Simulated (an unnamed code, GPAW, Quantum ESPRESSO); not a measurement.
# Photoemission of NH bridging a bond of graphene in every 8 sites, part 6 of 9

Aim: core-level components, unfolded bands and work function of NH bridging a bond of graphene in every 8 sites.

unnamed code, Quantum ESPRESSO 7.5 and GPAW 26.7.0; DFT, PBEsol, plane-wave PAW, default files, scalar-relativistic (the session's first sound run).

So far, work function, upper face (eV): step 2 (the plain sheet, PBEsol) 4.34; step 3 (relaxation, PBEsol) 4.49; step 4 (bands, DOS and potential, PBEsol) 4.49; step 6 (Quantum ESPRESSO: planar potential) 4.50.

### Step 7. Projected DOS and spectra

Level of this step: DFT, PBEsol, plane waves, ultrasoft GBRV pseudopotentials, scalar-relativistic (Quantum ESPRESSO).

projwfc.x splits the states by atom and shell, which the spectra need, since each shell has its own cross section.

The input, projwfc.in:

```
&projwfc
  prefix = 'pes'
  outdir = './tmp'
  filpdos = 'pes'
  ngauss = 0
  degauss = 0.01102
  DeltaE = 0.05
  Emin = -31.74
  Emax = 10.26
/
```

On the command line:

```console
$ OMP_NUM_THREADS=1 mpirun -n 8 projwfc.x -in projwfc.in > projwfc.out
```

What it wrote:

```text
[banner, memory and clock lines left out]
Program PROJWFC v.7.5 starts

          URL

     ./tmp/pes.save/

     IMPORTANT: XC functional enforced from input :
     Exchange-correlation= PBESOL
                           (   1   4  10   8   0   0   0)
     Any further DFT definition will be discarded
     Please, verify this is what you really want

     negative rho (up, down):  2.926E-04 2.926E-04

     Adding external electric field

     Computed dipole along edir(3) :
        Dipole               -0.0432 Ry au,         -0.1099 Debye
        Dipole field         -0.0002 Ry au,

        Potential amp.        0.0139 Ry
        Total length         29.7051 bohr

     Adding external electric field

     Computed dipole along edir(3) :
        Dipole               -0.0432 Ry au,         -0.1099 Debye
        Dipole field         -0.0002 Ry au,

        Potential amp.        0.0139 Ry
        Total length         29.7051 bohr

     Gaussian broadening (read from input): ngauss,degauss=   0    0.011020

     Calling projwave ....
     one sub-group per band group will be used

     linear algebra parallelized on   4 procs

  Problem Sizes
  natomwfc =           37
  nx       =           19
  nbnd     =           30
  nkstot   =          148
  npwx     =         1280
  nkb      =           74

     Atomic states used for projection
     (read from pseudopotential files):

     state #   1: atom   1 (H  ), wfc  1 (l=0 m= 1)
     state #   2: atom   2 (N  ), wfc  1 (l=0 m= 1)
     state #   3: atom   2 (N  ), wfc  2 (l=1 m= 1)
     state #   4: atom   2 (N  ), wfc  2 (l=1 m= 2)
     state #   5: atom   2 (N  ), wfc  2 (l=1 m= 3)
     state #   6: atom   3 (C  ), wfc  1 (l=0 m= 1)
     state #   7: atom   3 (C  ), wfc  2 (l=1 m= 1)
     state #   8: atom   3 (C  ), wfc  2 (l=1 m= 2)
     state #   9: atom   3 (C  ), wfc  2 (l=1 m= 3)
     state #  10: atom   4 (C1 ), wfc  1 (l=0 m= 1)
     state #  11: atom   4 (C1 ), wfc  2 (l=1 m= 1)
     state #  12: atom   4 (C1 ), wfc  2 (l=1 m= 2)
     state #  13: atom   4 (C1 ), wfc  2 (l=1 m= 3)
     state #  14: atom   5 (C  ), wfc  1 (l=0 m= 1)
     state #  15: atom   5 (C  ), wfc  2 (l=1 m= 1)
     state #  16: atom   5 (C  ), wfc  2 (l=1 m= 2)
     state #  17: atom   5 (C  ), wfc  2 (l=1 m= 3)
     state #  18: atom   6 (C  ), wfc  1 (l=0 m= 1)
     state #  19: atom   6 (C  ), wfc  2 (l=1 m= 1)
     state #  20: atom   6 (C  ), wfc  2 (l=1 m= 2)
     state #  21: atom   6 (C  ), wfc  2 (l=1 m= 3)
     state #  22: atom   7 (C  ), wfc  1 (l=0 m= 1)
     state #  23: atom   7 (C  ), wfc  2 (l=1 m= 1)
     state #  24: atom   7 (C  ), wfc  2 (l=1 m= 2)
     state #  25: atom   7 (C  ), wfc  2 (l=1 m= 3)
[...]
state #  30: atom   9 (C  ), wfc  1 (l=0 m= 1)
     state #  31: atom   9 (C  ), wfc  2 (l=1 m= 1)
     state #  32: atom   9 (C  ), wfc  2 (l=1 m= 2)
     state #  33: atom   9 (C  ), wfc  2 (l=1 m= 3)
     state #  34: atom  10 (C  ), wfc  1 (l=0 m= 1)
     state #  35: atom  10 (C  ), wfc  2 (l=1 m= 1)
     state #  36: atom  10 (C  ), wfc  2 (l=1 m= 2)
     state #  37: atom  10 (C  ), wfc  2 (l=1 m= 3)

 k =   0.0000000000  0.0000000000  0.0000000000
==== e(   1) =   -23.10795 eV ====
     psi = 0.208*[#   2]+0.163*[#  34]+0.162*[#  26]+0.059*[#   3]+0.048*[#   6]
          +0.048*[#  14]+0.047*[#  22]+0.047*[#  30]+0.038*[#   1]+0.033*[#  10]
          +0.033*[#  18]+0.018*[#  36]+0.017*[#  28]+0.016*[#  27]+0.016*[#  35]
          +0.006*[#  29]+0.005*[#  37]+0.004*[#   5]+0.003*[#   9]+0.003*[#  33]
          +0.003*[#  16]+0.002*[#  24]+0.001*[#   7]+0.001*[#  15]+0.001*[#   4]
          +0.001*[#  23]+0.001*[#  31]
    |psi|^2 = 0.988
==== e(   2) =   -19.69572 eV ====
     psi = 0.149*[#   2]+0.125*[#  10]+0.125*[#  18]+0.085*[#  22]+0.085*[#  30]
          +0.083*[#   6]+0.083*[#  14]+0.037*[#  27]+0.037*[#  35]+0.037*[#  36]
          +0.034*[#  28]+0.017*[#   1]+0.013*[#   9]+0.013*[#  29]+0.012*[#  33]
          +0.012*[#  16]+0.011*[#  24]+0.011*[#  37]+0.008*[#   3]+0.005*[#   5]
          +0.002*[#  25]+0.002*[#  17]+0.002*[#   4]
    |psi|^2 = 0.988
==== e(   3) =   -16.26544 eV ====
     psi = 0.227*[#   6]+0.227*[#  14]+0.062*[#  37]+0.055*[#  21]+0.047*[#  24]
          +0.045*[#  22]+0.045*[#  30]+0.043*[#  32]+0.042*[#  28]+0.035*[#  12]
          +0.026*[#  26]+0.026*[#  34]+0.021*[#  29]+0.020*[#  13]+0.017*[#  33]
          +0.015*[#  10]+0.015*[#  18]+0.013*[#  25]+0.005*[#   4]+0.002*[#   5]
          +0.002*[#   8]+0.002*[#  17]
    |psi|^2 = 0.994
==== e(   4) =   -16.21694 eV ====
     psi = 0.184*[#  22]+0.184*[#  30]+0.076*[#  26]+0.076*[#  34]+0.058*[#  16]
          +0.048*[#   8]+0.048*[#  10]+0.048*[#  18]+0.048*[#  36]+0.042*[#  20]
          +0.040*[#  29]+0.037*[#  13]+0.023*[#   9]+0.017*[#   4]+0.013*[#  17]
          +0.012*[#  24]+0.008*[#  28]+0.007*[#  33]+0.006*[#  12]+0.006*[#  32]
          +0.006*[#   5]
    |psi|^2 = 0.993
==== e(   5) =   -15.57527 eV ====
     psi = 0.143*[#  10]+0.142*[#  18]+0.096*[#   8]+0.089*[#  20]+0.079*[#  17]
          +0.059*[#  25]+0.058*[#  32]+0.052*[#  12]+0.045*[#  13]+0.026*[#  26]
          +0.026*[#  34]+0.025*[#  30]+0.025*[#  22]+0.020*[#  36]+0.017*[#  16]
          +0.016*[#  29]+0.009*[#   2]+0.008*[#  21]+0.007*[#   1]+0.006*[#   6]
[...]
+0.004*[#  28]+0.004*[#  24]+0.003*[#   3]+0.001*[#   4]
    |psi|^2 = 0.987
==== e(   6) =   -15.28397 eV ====
     psi = 0.113*[#  25]+0.112*[#  17]+0.096*[#   9]+0.095*[#  33]+0.067*[#  10]
[...]
+0.001*[#  30]
    |psi|^2 = 0.981
==== e(   7) =   -15.26236 eV ====
     psi = 0.131*[#  37]+0.113*[#  21]+0.076*[#  29]+0.068*[#  28]+0.064*[#  13]
[...]
+0.001*[#  15]
    |psi|^2 = 0.981
==== e(   8) =   -13.97720 eV ====
     psi = 0.183*[#   2]+0.096*[#   1]+0.073*[#   3]+0.072*[#  26]+0.073*[#  34]
[...]
+0.001*[#  12]+0.001*[#  19]
    |psi|^2 = 0.981
==== e(   9) =    -9.87979 eV ====
     psi = 0.163*[#   3]+0.104*[#   1]+0.084*[#   5]+0.078*[#  27]+0.078*[#  35]
[...]
|psi|^2 = 0.982
==== e(  10) =    -8.96682 eV ====
     psi = 0.098*[#  11]+0.098*[#  19]+0.090*[#  23]+0.090*[#  31]+0.086*[#   7]
[...]
+0.003*[#  32]+0.002*[#   5]+0.001*[#   3]
    |psi|^2 = 0.975
==== e(  11) =    -8.47134 eV ====
     psi = 0.139*[#  32]+0.138*[#   8]+0.132*[#  24]+0.131*[#  16]+0.050*[#  21]
[...]
|psi|^2 = 0.996
==== e(  12) =    -8.43949 eV ====
     psi = 0.109*[#  13]+0.103*[#  25]+0.099*[#  29]+0.098*[#  33]+0.058*[#  20]
[...]
+0.002*[#   7]+0.002*[#  15]+0.001*[#  11]+0.001*[#  19]
[...]
+0.001*[#  25]
[...]
+0.003*[#  19]+0.003*[#  11]+0.002*[#   4]
[...]
+0.001*[#  15]+0.001*[#  11]+0.001*[#  13]
[...]
+0.004*[#  29]+0.003*[#  13]+0.001*[#  11]
[...]
+0.001*[#  12]
[...]
k =   0.0000000000  0.0962250449  0.0000000000
[...]
+0.001*[#  31]
[...]
+0.004*[#  17]+0.004*[#  25]+0.002*[#   4]+0.001*[#  26]
[...]
+0.002*[#   2]+0.001*[#   4]
[...]
+0.002*[#  37]
[...]
+0.003*[#  36]+0.002*[#  24]+0.001*[#   4]+0.001*[#  16]
[...]
+0.008*[#   2]+0.005*[#   3]+0.004*[#  34]+0.001*[#  35]
[...]
+0.001*[#  15]+0.001*[#  31]+0.001*[#  23]
[...]
+0.002*[#  13]
[...]
+0.001*[#  30]
[...]
+0.001*[#  22]+0.001*[#  30]+0.001*[#  35]
[...]
+0.002*[#  27]+0.001*[#  14]+0.001*[#  18]
[...]
+0.001*[#  18]+0.001*[#   6]
[...]
+0.001*[#  35]
[...]
+0.002*[#  35]+0.001*[#  34]+0.001*[#  30]
[...]
+0.002*[#   4]+0.002*[#  35]
[...]
+0.001*[#   9]+0.001*[#  37]+0.001*[#  27]
[...]
+0.001*[#  20]
[...]
+0.003*[#  29]+0.002*[#  36]+0.002*[#  37]+0.001*[#  22]
[...]
+0.002*[#  23]+0.002*[#   7]
[...]
+0.001*[#  32]+0.001*[#  25]+0.001*[#  17]
[...]
+0.003*[#  36]+0.003*[#  28]+0.002*[#  29]+0.001*[#  37]
[...]
+0.001*[#  25]+0.001*[#  31]+0.001*[#  18]+0.001*[#  29]
[...]
k =   0.0000000000  0.1924500897  0.0000000000
[...]
+0.001*[#  31]
[...]
+0.001*[#   4]+0.001*[#  32]+0.001*[#  20]+0.001*[#  12]
[...]
+0.004*[#   5]+0.004*[#  35]+0.003*[#  27]+0.002*[#   1]
[...]
+0.001*[#   5]
[...]
+0.004*[#  28]+0.002*[#  16]+0.002*[#   4]
[...]
+0.001*[#   7]+0.001*[#  23]
[...]
+0.002*[#   8]+0.002*[#   2]
[...]
+0.002*[#  30]
[...]
+0.001*[#  18]+0.001*[#  22]
[...]
+0.002*[#  34]+0.001*[#   8]
[...]
+0.002*[#  26]+0.002*[#   9]+0.002*[#  29]+0.001*[#  10]
[...]
+0.002*[#  27]+0.002*[#   1]+0.002*[#  10]+0.001*[#  18]
[...]
+0.003*[#   3]+0.001*[#   7]
[...]
+0.001*[#  18]+0.001*[#  33]
[...]
+0.002*[#  15]+0.001*[#   9]
[...]
+0.003*[#  21]+0.002*[#  11]+0.001*[#  10]
[...]
+0.003*[#  31]+0.003*[#  25]+0.002*[#   2]
[...]
k =   0.0000000000  0.2886751346  0.0000000000
[...]
+0.001*[#   4]+0.001*[#   7]+0.001*[#  23]
[...]
+0.002*[#  24]+0.001*[#  15]
[...]
k =   0.0000000000  0.3849001795  0.0000000000
[...]
k =   0.0000000000  0.4811252244  0.0000000000
[...]
k =   0.0000000000 -0.5773502692  0.0000000000
[...]
+0.006*[#  13]+0.005*[#  33]
[...]
+0.002*[#  16]+0.001*[#  19]
[...]
+0.002*[#  14]+0.002*[#  24]+0.001*[#  23]
[...]
+0.003*[#   1]+0.002*[#  31]+0.002*[#  18]
[...]
+0.002*[#  36]+0.001*[#   6]
[...]
psi = 0.225*[#  13]+0.159*[# 
[... cut ...]
85
[...]
+0.001*[#   9]+0.001*[#  10]
[...]
+0.002*[#  34]
[...]
+0.002*[#  37]+0.001*[#  36]
[...]
k =  -0.5000000000 -0.1924500897  0.0000000000
[...]
+0.001*[#  31]
[...]
+0.004*[#   2]+0.002*[#   5]+0.001*[#  27]+0.001*[#  35]
[...]
+0.002*[#  16]+0.002*[#  24]+0.002*[#  26]+0.001*[#   3]
[...]
+0.003*[#  31]+0.002*[#  27]+0.002*[#  15]+0.002*[#  23]
[...]
+0.003*[#  23]
[...]
+0.002*[#  35]+0.002*[#  31]+0.001*[#  11]
[...]
+0.002*[#   7]+0.002*[#  26]+0.001*[#  23]
[...]
+0.001*[#  11]
[...]
+0.001*[#  10]
[...]
+0.004*[#  10]+0.002*[#  20]+0.002*[#  37]+0.002*[#  22]
[...]
+0.002*[#  26]+0.002*[#  18]
[...]
+0.001*[#  13]+0.001*[#  21]
[...]
+0.003*[#  20]+0.003*[#  28]+0.001*[#  30]+0.001*[#  18]
[...]
+0.002*[#  30]+0.002*[#   6]+0.001*[#   3]+0.001*[#  28]
[...]
+0.001*[#  14]+0.001*[#   6]+0.001*[#  30]
[...]
+0.002*[#  12]+0.002*[#  16]+0.001*[#  15]
[...]
+0.001*[#   8]+0.001*[#  26]+0.001*[#  32]+0.001*[#  34]
    |psi|^2 = 0.048
==== e(  27) =     4.52571 eV ====
     psi = 0.016*[#   1]+0.010*[#   4]+0.009*[#  35]+0.008*[#  27]+0.007*[#  31]
[...]
+0.001*[#   8]
    |psi|^2 = 0.099
==== e(  28) =     5.10691 eV ====
     psi = 0.012*[#   1]+0.004*[#   5]+0.002*[#  19]+0.002*[#   2]+0.002*[#  28]
[...]
+0.001*[#   7]+0.001*[#   8]+0.001*[#  31]+0.001*[#  32]
    |psi|^2 = 0.049
==== e(  29) =     5.61009 eV ====
     psi = 0.029*[#   1]+0.012*[#   5]+0.010*[#   3]+0.009*[#  27]+0.009*[#  34]
[...]
+0.001*[#  18]
    |psi|^2 = 0.140
==== e(  30) =     5.97831 eV ====
     psi = 0.035*[#  35]+0.035*[#  27]+0.022*[#  14]+0.021*[#  26]+0.021*[#  34]
[...]
+0.001*[#  17]
    |psi|^2 = 0.387

 k =  -0.5000000000 -0.0962250449  0.0000000000
==== e(   1) =   -22.76666 eV ====
     psi = 0.255*[#   2]+0.148*[#  26]+0.147*[#  34]+0.063*[#   3]+0.040*[#   1]
[...]
+0.001*[#  15]+0.001*[#  31]+0.001*[#  23]
    |psi|^2 = 0.989
==== e(   2) =   -19.94124 eV ====
     psi = 0.143*[#  14]+0.142*[#  22]+0.098*[#   6]+0.098*[#  30]+0.053*[#  18]
[...]
+0.014*[#  32]+0.013*[#   2]+0.011*[#  33]+0.011*[#   9]+0.010*[#  16]
          +0.010*[#  24]+0.009*[#  29]+0.009*[#  37]+0.007*[#   4]+0.004*[#  27]
          +0.003*[#  35]+0.003*[#  25]+0.003*[#  17]+0.002*[#   1]+0.002*[#   5]

    |psi|^2 = 0.983
==== e(   3) =   -18.74163 eV ====
     psi = 0.185*[#  10]+0.183*[#  18]+0.083*[#  30]+0.078*[#   6]+0.054*[#   8]
          +0.054*[#  17]+0.054*[#  32]+0.052*[#  25]+0.037*[#  37]+0.035*[#  29]
          +0.032*[#  22]+0.026*[#  14]+0.023*[#  12]+0.023*[#  20]+0.015*[#   2]
          +0.006*[#  21]+0.006*[#  26]+0.005*[#  13]+0.005*[#   5]+0.005*[#   9]
          +0.004*[#  33]+0.004*[#  28]+0.003*[#  27]+0.003*[#  35]+0.003*[#  36]
          +0.003*[#   1]+0.003*[#  34]
    |psi|^2 = 0.984
==== e(   4) =   -17.05321 eV ====
     psi = 0.102*[#   2]+0.095*[#  14]+0.090*[#   6]+0.090*[#  22]+0.087*[#  30]
          +0.058*[#  13]+0.057*[#  21]+0.031*[#  29]+0.030*[#  37]+0.030*[#  27]
          +0.030*[#  35]+0.028*[#  10]+0.027*[#  18]
```

(Continued in part 7 of 9.)

[Logs are printed without paths, hosts, clocks, repeated set-up lines and the standing remarks that a program may print on its own settings, such as how far it seeks lower states.]

[Hosts, paths, dates, database ids (printed as entryN), source tags and the programs' standing remarks are cut or masked in the printed files.]

[Maps of the electrostatic potential energy from the unnamed code leave out the sawtooth potential of an applied field or a dipole correction, so their vacuum need not be flat; work functions include it.]
